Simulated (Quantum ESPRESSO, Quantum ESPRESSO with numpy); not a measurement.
# GaAs (4H polytype, cell built by hand): Seebeck coefficient, 300 K against p-type doping, fitted and tested on a withheld row

System: GaAs (4H polytype, cell built by hand), 4 Ga and 4 As in the cell, space group P6_3mc. Cell as run: a = 3.992, b = 3.992, c = 13.099 Å, angles 90.0, 90.0, 120.0°, 8 atoms. From the study “Band extrema and thermoelectric coefficients of GaAs (4H polytype, cell built by hand)”.

Method: DFT PBEsol, scalar-relativistic, plane waves, GBRV ultrasoft pseudopotentials (Quantum ESPRESSO 7.5). Settings shared by all rows: cutoff 45 Ry. Semilocal functionals usually give gaps that are too small, and light masses that are too light along with them. Spin–orbit coupling is left out, which can shift and split bands of the heavier elements. The cell was built by hand with ideal stacking and relaxed free-standing, without a substrate.

Mean of the diagonal.

Results; the value marked ? is withheld:

```
p-type doping (cm⁻³)  Seebeck coefficient, 300 K (μV/K)
            1.000e17                              695.9
            1.000e18                                  ?
            3.000e18                              403.6
            1.000e19                              300.5
            3.000e19                              208.2
            1.000e20                              116.9
            3.000e20                               60.9
            1.000e21                               29.7
```

**Question.** What Seebeck coefficient, 300 K should the row at p-type doping = 1.000e18 cm⁻³ hold? Fit a suitable law to the other rows.

**Law.** For a non-degenerate semiconductor the Seebeck coefficient moves by (k/e) ln 10 = 198 μV/K for each decade of carriers, a straight line in log10 n. Only rows with |S| over 200 μV/K (a picked bound, near the onset of degeneracy) and past any maximum of |S| are used. In symbols, S = c0 + c1 log10 n, with Seebeck coefficient, 300 K in μV/K.

**Fit.** Least squares on 4 rows: the means are 18.4885 for log10 n and 402.05 for the value; the sums about the means are Sxx = 3.45453 and Sxy = -680.977. So c1 = Sxy/Sxx = -197.126 and c0 = 402.05 − c1 × 18.4885 = 4046.61.

```
p-type doping (cm⁻³)  log10 n  computed     fit  computed − fit
            1.000e17       17     695.9  695.47            0.43
            3.000e18   18.477     403.6  404.31           -0.71
            1.000e19       19     300.5  301.22           -0.72
            3.000e19   19.477     208.2  207.19            1.01
```

The slope is -197 μV/K a decade, 99 % of the non-degenerate 198.

**Prediction.** At p-type doping = 1.000e18 cm⁻³, log10 n = 18, so the law predicts 498.34 μV/K. The computed value is 498.1 μV/K, 0.24 below the prediction (under 0.1 % of it). The row lies between fitted rows, so this is an interpolation. The miss is smaller than the rms residual of the fit, 0.75.

Measured cost of this study's runs, whether or not they are used above (Quantum ESPRESSO's pw.x, PBEsol, GaAs, 8 atoms, cutoff 45 Ry), all on 4 MPI ranks of Arm Neoverse V2, shared host:

| run | k-mesh | dense mesh | runs | wall time |
| --- | --- | --- | --- | --- |
| SCF | 6×6×2 | – | 1 | 43 s |
| cell relaxation | 9×9×4 | – | 1 | 13 min |
| SCF | 9×9×4 | – | 1 | 2.1 min |
| states at fixed density | 18×18×4 | 18×18×4 | 1 | 3.4 min |
| bands at fixed density | – | – | 2 | 2.5 to 4.9 min each |

Each time is that of one step. Some steps read the files of earlier runs, which need not all be listed here.

[Launcher and loader lines and one remark on files are left out of these logs.]

[Logs are printed without paths, hosts, clocks, repeated set-up lines and the standing remarks that a program may print on its own settings, such as how far it seeks lower states.]

[Hosts, paths, dates, database ids (printed as entryN), source tags and the programs' standing remarks are cut or masked in the printed files.]
